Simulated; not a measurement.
# Simulated STM of Fe(110)-(rectangular two-atom cell)-Na surface alloy, part 2 of 5

Wanted: filled- and empty-state images of Fe(110)-(rectangular two-atom cell)-Na surface alloy.

Plane-wave DFT, LDA, built-in PAW (the session's first sound run).

So far, work function, upper face (eV): step 2 (relaxing the slab) 2.99.

**3. Band densities for the images**

This step: plane-wave DFT, LDA, built-in PAW; Tersoff-Hamann images.

In the Tersoff-Hamann model the current follows the density of the states between the Fermi level and the bias, at the tip's place. That density is a faint tail, so the mesh is dense, empty bands are added and converged tightly, and narrow windows give the spectrum.

The input, input.yaml:

```yaml
crystal:
  lattice:
    - [4.058792924, 0.0, 0.0]
    - [0.0, 2.87, 0.0]
    - [0.0, 0.0, 23.932189386]
  atoms:
    - { symbol: Fe, position: [0.0, 0.0, 0.3551701795], spin: 2.5 }
    - { symbol: Fe, position: [0.5, 0.5, 0.3551701795], spin: 2.5 }
    - { symbol: Fe, position: [0.0, 0.5, 0.4399679566], spin: 2.5 }
    - { symbol: Fe, position: [0.5, 0.0, 0.4399679566], spin: 2.5 }
    - { symbol: Fe, position: [0.0, 0.0, 0.5150693016], spin: 2.5 }
    - { symbol: Fe, position: [0.5, 0.5, 0.5250684876], spin: 2.5 }
    - { symbol: Fe, position: [0.0, 0.5, 0.584891824], spin: 2.5 }
    - { symbol: Na, position: [0.5, 0.0, 0.6473336568] }
magnetization:
  spin_polarized: true
kpoints:
  mp_grid: { grid: [16, 20, 1] }
hamiltonian:
  xc: lda
scf:
  occupations: { method: fermi_dirac, width: 0.05 }
  convergence: { dr2_threshold: 1.0e-09 }
  n_extra_bands: 18
efield:
  axis: 3
  dipole_correction: true
  ramp_position: 0.97
  ramp_width: 0.06
output:
  band_densities:
    - { e_range: [-0.05, 0] }
    - { e_range: [-0.4, 0] }
    - { e_range: [-1.2, 0] }
    - { e_range: [0, 0.05] }
    - { e_range: [0, 0.4] }
    - { e_range: [0, 1.2] }
    - { e_range: [-2.0, -1.8] }
    - { e_range: [-1.8, -1.6] }
    - { e_range: [-1.6, -1.4] }
    - { e_range: [-1.4, -1.2] }
    - { e_range: [-1.2, -1.0] }
    - { e_range: [-1.0, -0.8] }
    - { e_range: [-0.8, -0.6] }
    - { e_range: [-0.6, -0.4] }
    - { e_range: [-0.4, -0.2] }
    - { e_range: [-0.2, 0.0] }
    - { e_range: [0.0, 0.2] }
    - { e_range: [0.2, 0.4] }
    - { e_range: [0.4, 0.6] }
    - { e_range: [0.6, 0.8] }
    - { e_range: [0.8, 1.0] }
    - { e_range: [1.0, 1.2] }
    - { e_range: [1.2, 1.4] }
    - { e_range: [1.4, 1.6] }
    - { e_range: [1.6, 1.8] }
    - { e_range: [1.8, 2.0] }
  band_residual_tolerance: 0.0001
  dos: { projected: true, e_range: [-5, 4] }
  write_potential: true
  write_density: true
  volumetric_format: npy
```

The run is started by

```bash
$ dft run input.yaml --threads 4 --pin off --max-ram 12288MiB --backend cpu --events-out ev --progress --plain --runs-dir out
```

Numbers of over 12 decimals in the logs are rounded to 6 here.

Output:

```text
Warning: the band count 79 (scf.n_extra_bands) hosts the net moment |M| = 17.5000 μB (N_el = 121) but caps the reachable moment at 2·n_bands − N_el = 37.0000 μB, below the 84 bands that the automatic rule leaves for it — a moment growing past the seed, or the majority channel's smearing tail, pins there with fewer empty majority states than that count leaves; raise or omit scf.n_extra_bands unless the cap is intended
[...]
Crystal: 8 atoms, lattice volume = 278.780 Å³
Basis set: ecut = 420 eV, 5463 PW (Γ)
Bands: 79, of which v1, the nominal top of the filled ones, is band 61 counted from 1 (60 counted from 0)
Symmetry: 4 space group operations
k-points: 99 of 320
[...]
Starting moments: Σ|m| = 17.5 μB on 7 of 8 sites
[...]
SCF iter   1: F=—  HF=-32400.176344 eV  |F-HF|=—  |Δ(HF+E_count)|=         —  Δρ=3.80e-2 (↑3.32e-2 ↓3.80e-2)  dr2=2.35e1  dr2_m=1.66e0  M=16.003 μB ∫|m|=16.095 μB  β_m=1.00  ethr=3.10e-3  p=-0.000 e·Å  D=-2.46e-6 V/Å  ΔV_dip=0.00 eV  dr2_dipole=1.07e0  V_vac-E_F(+/−)=7.67/7.67 eV  ⟨swp⟩=10.2  Hψ=80446  notcnv=0  defer=65
[...]
SCF iter  19: F=-32401.160333 eV  HF=-32401.160333 eV  |F-HF|=1.75e-10  |Δ(HF+E_count)|=  6.55e-11  Δρ=9.21e-8 (↑5.53e-8 ↓9.21e-8)  dr2=5.82e-11  dr2_m=3.55e-12  M=16.752 μB ∫|m|=17.149 μB  ethr=1.00e-12  p=0.133 e·Å  D=8.65e-2 V/Å  ΔV_dip=-2.07 eV  dr2_dipole=6.81e-14  V_vac-E_F(+/−)=3.00/5.07 eV  ⟨swp⟩=2.3  Hψ=35588  notcnv=0
SCF 1 converged in 19 iterations: F = -32401.160333 eV  dr2 = 5.82e-11
[...]
NSCF: frozen V_eff on 91 k-points
efield: sawtooth ramp at fractional position 0.9700 (kept from the solve that this one continues, or follows in the run), width 0.0600; the density the first Hamiltonian is built on has a dipole p = 0.133 e·Å; the dipole correction subtracts the counter field D = 8.65e-2 V/Å, which shifts the + side's vacuum level by -2.07 eV against the − side's; the planar-averaged density in the ramp window peaks in size at 9.7e-6 e/Å³
SCF converged after 19 iterations
an eigenvalue changed by more than its tolerance at an iteration that met the thresholds in force, so the SCF went on 1 time: the last check found none over its tolerance
Magnetization: 16.7523 μB (68.8761 up, 52.1239 down)
Absolute magnetization: 17.1501 μB (∫|ρ↑−ρ↓|, with the PAW one-centre terms)
[...]
Per-site moments (μB) at R_I (Å): [(2.604545, 1.025266), (2.595269, 1.025266), (2.199007, 0.948719), (2.368024, 1.025266), (1.797250, 0.908576), (2.553806, 1.024481), (2.255548, 0.908576), (-0.000509521, 1.183875)]
Free energy (F): -32401.160333 eV
[...]
Internal energy: -32401.090960 eV  (E = F + TS)
E sigma→0 (E₀):  -32401.125647 eV
Entropy (-TS):   -0.069372 eV (-8.672 meV/atom)
Fermi energy:    3.030975 eV
Dipole field:    D = 0.086484 V/Å  (p = 0.133241 e·Å, saw-weighted, corrected)
Work function:   Φ+ = 2.9963 eV   Φ− = 5.0660 eV
[...]
--- Band table (eV; the first three rows and the last of 198) ---
  k-point 0 ↑: bands = [... 57 lower, 1.8545, 1.9834, 1.9890, 2.0133, 2.0182, 2.1106, 2.2735, 2.5503, ... 14 higher]
  k-point 1 ↑: bands = [... 57 lower, 1.8641, 1.9572, 1.9863, 1.9993, 2.0201, 2.1116, 2.3063, 2.4660, ... 14 higher]
  k-point 2 ↑: bands = [... 57 lower, 1.8930, 1.9561, 1.9567, 1.9725, 2.0258, 2.1145, 2.3648, 2.3891, ... 14 higher]
  k-point 98 ↓: bands = [... 57 lower, 4.3955, 4.4557, 4.4960, 4.5962, 4.7067, 4.8373, 4.8820, 4.9380, ... 14 higher]
--- Band densities, each state counted as filled ---
  window                                       electrons  max residual (eV)  cut levels
  e_range: [-0.05, 0]                0.112500 + 0.287500             2.3e-6           0
  e_range: [-0.4, 0]                 2.184375 + 2.368750             2.9e-6           0
  e_range: [-1.2, 0]                10.681250 + 7.718750             3.1e-6           0
  e_range: [0, 0.05]                 0.212500 + 0.137500             2.9e-6           0
  e_range: [0, 0.4]                  0.934375 + 1.881250             1.1e-5           0
  e_range: [0, 1.2]                  2.253125 + 7.387500             4.4e-5           0
  e_range: [-2, -1.8]                1.015625 + 1.134375             2.4e-6           0
  e_range: [-1.8, -1.6]              1.487500 + 1.209375             2.5e-6           0
  e_range: [-1.6, -1.4]              1.893750 + 1.350000             3.0e-6           0
  e_range: [-1.4, -1.2]              2.071875 + 1.156250             3.3e-6           0
  e_range: [-1.2, -1]                2.443750 + 1.287500             2.8e-6           0
  e_range: [-1, -0.8]                2.484375 + 1.543750             3.1e-6           0
  e_range: [-0.8, -0.6]              2.015625 + 1.453125             2.7e-6           0
  e_range: [-0.6, -0.4]              1.553125 + 1.065625             2.7e-6           0
  e_range: [-0.4, -0.2]              1.253125 + 1.300000             2.9e-6           0
  e_range: [-0.2, 0]                 0.931250 + 1.068750             2.5e-6           0
  e_range: [0, 0.2]                  0.496875 + 0.890625             7.7e-6           0
  e_range: [0.2, 0.4]                0.437500 + 0.990625             1.1e-5           0
  e_range: [0.4, 0.6]                0.403125 + 1.043750             3.7e-5           0
  e_range: [0.6, 0.8]                0.253125 + 1.303125             2.6e-5           0
  e_range: [0.8, 1]                  0.328125 + 1.575000             4.4e-5           0
  e_range: [1, 1.2]                  0.334375 + 1.584375             1.9e-5           0
  e_range: [1.2, 1.4]                0.240625 + 2.318750             1.2e-5           0
  e_range: [1.4, 1.6]                0.293750 + 2.384375             7.8e-6           0
  e_range: [1.6, 1.8]                0.296875 + 2.181250             6.0e-6           0
  e_range: [1.8, 2]                  0.290625 + 1.793750             8.5e-6           0
```

Elapsed: 8.3 min, on 4 threads of Arm Neoverse V1, shared host; peak memory 3.9 GiB.

In the SCF lines HF is the Harris–Foulkes energy and dr2 the Hartree energy of the density residual, in eV; the loop may stop once dr2 is under the threshold and the program's other checks hold. Hψ counts applications of the Hamiltonian.

Numbers from this step:

| Quantity | Value |
| --- | --- |
| energy at zero smearing | -32401.1256 eV |
| total moment | 16.75 μB |
| site moments | 2.605, 2.595, 2.199, 2.368, 1.797, 2.554, 2.256, -5.10e-4 μB |
| work function, upper face | 2.996 eV |
| work function, lower face | 5.066 eV |
| dipole along the normal | 0.1332 e·Å |
| decay constant at -0.05 V | 0.8491 Å⁻¹ |
| decay constant at -0.4 V | 0.9069 Å⁻¹ |
| decay constant at -1.2 V | 0.9197 Å⁻¹ |
| decay constant at +0.05 V | 0.8314 Å⁻¹ |
| decay constant at +0.4 V | 0.8786 Å⁻¹ |
| decay constant at +1.2 V | 0.7285 Å⁻¹ |
| step between the vacuum levels | -2.070 eV |

Tip height over the top atom over a1 and a2. Constant current at the density 6.506e-04 e/Å^3, sample bias +0.4 V, tip polarisation 0.4 along the up spin.

Ten even steps from '0' (2.492 Å) to '9' (2.510 Å):
```
000111223333333333333332211100
000112233333433333433333221100
001112233445555555554433221110
011122334555555555555543322111
111223345566666666666554332211
111223455667777777776655432211
112233556777888888877765533221
122234566788899999888766543222
222234567788999999988776543222
222334567788999999988776543322
222234567788999999988776543222
122234566788899999888766543222
112233556777888888877765533221
111223455667777777776655432211
111223345566666666666554332211
011122334555555555555543322111
001112233445555555554433221110
000112233333433333433333221100
000111223333333333333332211100
000111223333333333333332211100
```
Columns: a1 from 0 to 0.967; rows upwards: a2 from 0 to 0.95.

Tip height over the top atom over a1 and a2. Constant current at the density 3.471e-03 e/Å^3, sample bias +1.2 V, tip polarisation 0.4 along the up spin.

Ten even steps from '0' (2.42 Å) to '9' (2.56 Å):
```
000112345567788888776554321100
000112345667888888876654321100
000112345677888888877654321100
001122345677889998877654322110
001123445678899999887654432110
111123456678899999887665432111
111223456778999999987765432211
111223456778999999987765432211
111233456788999999988765433211
112233456788999999988765433221
111233456788999999988765433211
111223456778999999987765432211
111223456778999999987765432211
111123456678899999887665432111
001123445678899999887654432110
001122345677889998877654322110
000112345677888888877654321100
000112345667888888876654321100
000112345567788888776554321100
000012345567788888776554321000
```
Columns: a1 from 0 to 0.967; rows upwards: a2 from 0 to 0.95.

Tip height over the top atom over a1 and a2. Constant current at the density 6.433e-05 e/Å^3, sample bias -0.05 V.

Ten even steps from '_' (2.489 Å) to '@' (2.513 Å):
```
@@@@@@@@@@%%####++++==::::..______..::::==++++####%%@@@@@@@@
@@@@@@@@%%%%##**++++--::::..______..::::--++++**##%%%%@@@@@@
@@@@@@%%%%####**++==--::....______....::--==++**####%%%%@@@@
%%%%%%######**++++==--::....______....::--==++++**######%%%%
##########**++++==--::::..__________..::::--==++++**########
######****++++++==--::::..__________..::::--==++++++****####
******++++++++==--::::..______________..::::--==++++++++****
++++++++++++====--::::..______________..::::--====++++++++++
++++++++++====----::::..______________..::::----====++++++++
++++++++++====--::::....______________....::::--====++++++++
++++++++++====----::::..______________..::::----====++++++++
++++++++++++====--::::..______________..::::--====++++++++++
******++++++++==--::::..______________..::::--==++++++++****
######****++++++==--::::..__________..::::--==++++++****####
##########**++++==--::::..__________..::::--==++++**########
%%%%%%######**++++==--::....______....::--==++++**######%%%%
@@@@@@%%%%####**++==--::....______....::--==++**####%%%%@@@@
@@@@@@@@%%%%##**++++--::::..______..::::--++++**##%%%%@@@@@@
@@@@@@@@@@%%####++++==::::..______..::::==++++####%%@@@@@@@@
@@@@@@@@@@%%####**++==::::..______..::::==++**####%%@@@@@@@@
```
Columns: a1 from 0 to 0.967; rows upwards: a2 from 0 to 0.95.

Tip height over the top atom over a1 and a2. Constant current at the density 8.229e-04 e/Å^3, sample bias -0.4 V, tip polarisation 0.4 along the up spin.

Ten even steps from '_' (2.482 Å) to '@' (2.511 Å):
```
----====++++**####%%%%@@@@@@@@@@@@@@@@@@%%%%####**++++====--
------====++****##%%%%@@@@@@@@@@@@@@@@@@%%%%##****++====----
--------==++++**####%%%%@@@@@@@@@@@@@@%%%%####**++++==------
::::----====++**####%%%%@@@@@@@@@@@@@@%%%%####**++====----::
::::::::--==++++**##%%%%@@@@@@@@@@@@@@%%%%##**++++==--::::::
......::----==++**####%%@@@@@@@@@@@@@@%%####**++==----::....
........::--==++**####%%%%@@@@@@@@@@%%%%####**++==--::......
____....::--====++**##%%%%@@@@@@@@@@%%%%##**++====--::....__
______..::::--==++**##%%%%@@@@@@@@@@%%%%##**++==--::::..____
______....::--==++**##%%%%@@@@@@@@@@%%%%##**++==--::....____
______..::::--==++**##%%%%@@@@@@@@@@%%%%##**++==--::::..____
____....::--====++**##%%%%@@@@@@@@@@%%%%##**++====--::....__
........::--==++**####%%%%@@@@@@@@@@%%%%####**++==--::......
......::----==++**####%%@@@@@@@@@@@@@@%%####**++==----::....
::::::::--==++++**##%%%%@@@@@@@@@@@@@@%%%%##**++++==--::::::
::::----====++**####%%%%@@@@@@@@@@@@@@%%%%####**++====----::
--------==++++**####%%%%@@@@@@@@@@@@@@%%%%####**++++==------
------====++****##%%%%@@@@@@@@@@@@@@@@@@%%%%##****++====----
----====++++**####%%%%@@@@@@@@@@@@@@@@@@%%%%####**++++====--
--======++++**####%%%%@@@@@@@@@@@@@@@@@@%%%%####**++++======
```
Columns: a1 from 0 to 0.967; rows upwards: a2 from 0 to 0.95.

Density over a1 and a2. Constant height 4 Å over the top atom, sample bias +0.4 V.

Values in units of 1e-5 e/Å³, 12 rows by 16 columns, each cell a mean:
```
5.5 5.5 5.5 5.5 5.4 5.4 5.4 5.4 5.4 5.4 5.4 5.4 5.5 5.5 5.5 5.5
5.6 5.5 5.5 5.5 5.4 5.4 5.4 5.4 5.4 5.4 5.4 5.4 5.5 5.5 5.5 5.5
5.6 5.5 5.5 5.5 5.5 5.4 5.4 5.4 5.4 5.4 5.4 5.4 5.5 5.5 5.5 5.6
5.6 5.5 5.5 5.5 5.5 5.4 5.4 5.4 5.4 5.4 5.4 5.4 5.5 5.5 5.5 5.6
5.6 5.6 5.5 5.5 5.5 5.4 5.4 5.4 5.4 5.4 5.4 5.4 5.5 5.5 5.5 5.6
5.6 5.6 5.5 5.5 5.5 5.4 5.4 5.4 5.4 5.4 5.4 5.4 5.5 5.5 5.5 5.6
5.6 5.6 5.5 5.5 5.5 5.4 5.4 5.4 5.4 5.4 5.4 5.4 5.5 5.5 5.5 5.6
5.6 5.5 5.5 5.5 5.5 5.4 5.4 5.4 5.4 5.4 5.4 5.4 5.5 5.5 5.5 5.6
5.6 5.5 5.5 5.5 5.5 5.4 5.4 5.4 5.4 5.4 5.4 5.4 5.5 5.5 5.5 5.6
5.6 5.5 5.5 5.5 5.4 5.4 5.4 5.4 5.4 5.4 5.4 5.4 5.5 5.5 5.5 5.5
5.5 5.5 5.5 5.5 5.4 5.4 5.4 5.4 5.4 5.4 5.4 5.4 5.5 5.5 5.5 5.5
5.5 5.5 5.5 5.5 5.4 5.4 5.4 5.4 5.4 5.4 5.4 5.4 5.5 5.5 5.5 5.5
```
Columns: a1 from 0 to 0.967; rows upwards: a2 from 0 to 0.95.

Local density of states 4 A over the top atom against energy, zero at the Fermi level; values in e/(Å³ eV):

| energy (eV) | mean over the cell | over Na (atom 8) | over Fe (atom 7) |
| --- | --- | --- | --- |
| -1.90 | 1.2e-5 | 1.2e-5 | 1.2e-5 |
| -1.70 | 1.0e-5 | 1.1e-5 | 1.0e-5 |
| -1.50 | 4.1e-5 | 4.3e-5 | 3.8e-5 |
| -1.30 | 2.4e-5 | 2.6e-5 | 2.2e-5 |
| -1.10 | 1.8e-5 | 1.9e-5 | 1.8e-5 |
| -0.90 | 7.6e-5 | 7.9e-5 | 7.4e-5 |
| -0.70 | 1.0e-4 | 1.0e-4 | 1.0e-4 |
| -0.50 | 1.1e-4 | 1.1e-4 | 1.1e-4 |
| -0.30 | 2.1e-4 | 2.1e-4 | 2.1e-4 |
| -0.10 | 1.2e-4 | 1.2e-4 | 1.2e-4 |
| -0.03 | 1.2e-4 | 1.2e-4 | 1.2e-4 |
| 0.03 | 1.9e-4 | 2.0e-4 | 1.9e-4 |
| 0.10 | 1.4e-4 | 1.4e-4 | 1.4e-4 |
| 0.30 | 1.3e-4 | 1.3e-4 | 1.3e-4 |
| 0.50 | 2.3e-4 | 2.3e-4 | 2.4e-4 |
| 0.70 | 3.3e-4 | 3.4e-4 | 3.1e-4 |
| 0.90 | 5.5e-4 | 5.7e-4 | 5.3e-4 |
| 1.10 | 7.2e-4 | 7.4e-4 | 7.0e-4 |
| 1.30 | 8.2e-4 | 8.5e-4 | 8.0e-4 |
| 1.50 | 0.00140 | 0.00149 | 0.00131 |
| 1.70 | 0.00159 | 0.00171 | 0.00146 |
| 1.90 | 0.00204 | 0.00218 | 0.00191 |

Spin polarisation of the vacuum states at 4 A against energy, zero at the Fermi level:

| energy (eV) | mean over the cell | over Na (atom 8) | over Fe (atom 7) |
| --- | --- | --- | --- |
| -1.90 | 0.794 | 0.775 | 0.814 |
| -1.70 | 0.542 | 0.505 | 0.581 |
| -1.50 | -0.332 | -0.353 | -0.309 |
| -1.30 | 0.240 | 0.136 | 0.361 |
| -1.10 | 0.117 | 0.0614 | 0.175 |
| -0.90 | -0.616 | -0.626 | -0.606 |
| -0.70 | -0.613 | -0.629 | -0.596 |
| -0.50 | -0.697 | -0.706 | -0.688 |
| -0.30 | -0.265 | -0.277 | -0.252 |
| -0.10 | 0.477 | 0.471 | 0.485 |
| -0.03 | 0.391 | 0.454 | 0.331 |
| 0.03 | 0.781 | 0.773 | 0.789 |
| 0.10 | 0.144 | 0.165 | 0.123 |
| 0.30 | 0.104 | 0.156 | 0.0564 |
| 0.50 | 0.438 | 0.515 | 0.365 |
| 0.70 | 0.238 | 0.258 | 0.218 |
| 0.90 | 0.172 | 0.166 | 0.180 |
| 1.10 | 0.343 | 0.347 | 0.338 |
| 1.30 | -0.312 | -0.302 | -0.323 |
| 1.50 | 0.0158 | 0.0286 | 0.00130 |
| 1.70 | -0.151 | -0.130 | -0.176 |
| 1.90 | -0.395 | -0.375 | -0.417 |

States from 0 to 1.2 eV. Planar mean of the window's density against height over the top atom:

| height over the top atom (Å) | planar mean of the window's density (e/Å³) |
| --- | --- |
| 1.50 | 0.00931 |
| 1.75 | 0.00742 |
| 2.00 | 0.00576 |
| 2.25 | 0.00436 |
| 2.50 | 0.00324 |
| 2.75 | 0.00237 |
| 3.00 | 0.00171 |
| 3.25 | 0.00122 |
| 3.50 | 8.6e-4 |
| 3.75 | 6.0e-4 |
| 4.00 | 4.2e-4 |
| 4.25 | 2.9e-4 |
| 4.50 | 2.0e-4 |
| 4.75 | 1.4e-4 |
| 5.00 | 9.3e-5 |
| 5.25 | 6.3e-5 |
| 5.50 | 4.3e-5 |
| 5.75 | 2.9e-5 |
| 6.00 | 2.0e-5 |
| 6.25 | 1.3e-5 |
| 6.50 | 8.9e-6 |
| 6.75 | 6.0e-6 |

Projected DOS per atom over height of the atomic layer and energy from the Fermi level. Layers: Fe2 Fe2 Fe2 Fe Na from below.

Values in states/eV, 22 rows by 5 columns, each cell a mean:
```
0.15 0.20 0.19 0.17 0.11
0.21 0.25 0.22 0.20 0.11
0.26 0.28 0.28 0.26 0.17
0.41 0.43 0.43 0.44 0.23
0.90 1.01 0.97 0.71 0.28
1.78 1.89 1.50 1.24 0.27
1.68 1.58 1.46 1.62 0.20
1.25 1.05 1.22 1.55 0.27
0.87 0.66 0.97 1.34 0.21
1.14 0.88 1.04 1.10 0.24
1.80 1.57 1.68 1.70 0.36
2.21 2.34 2.05 2.50 0.21
3.20 2.84 1.90 2.23 0.16
2.16 1.85 1.91 2.62 0.26
1.50 1.18 1.79 2.25 0.18
1.71 1.15 1.34 1.56 0.09
1.82 1.60 1.58 1.79 0.12
1.32 1.55 1.46 1.23 0.09
0.89 1.25 1.75 1.39 0.10
0.79 0.90 0.99 0.70 0.08
0.43 0.92 0.76 0.41 0.03
0.32 0.63 0.65 0.34 0.04
```
Columns: height of the atomic layer (Å) from 8.5 to 15.5 (not evenly spaced); rows upwards: energy from the Fermi level (eV) from -4.97 to 3.92.

Site moment by atom:

| atom | site moment (μB) |
| --- | --- |
| Fe1 | 2.60 |
| Fe2 | 2.60 |
| Fe3 | 2.20 |
| Fe4 | 2.37 |
| Fe5 | 1.80 |
| Fe6 | 2.55 |
| Fe7 | 2.26 |
| Na8 | 0.00 |

[end of part 2 of 5]

[Logs are printed without paths, hosts, clocks, repeated set-up lines and the standing remarks that a program may print on its own settings, such as how far it seeks lower states.]

[Hosts, paths, dates, database ids (printed as entryN), source tags and the programs' standing remarks are cut or masked in the printed files.]
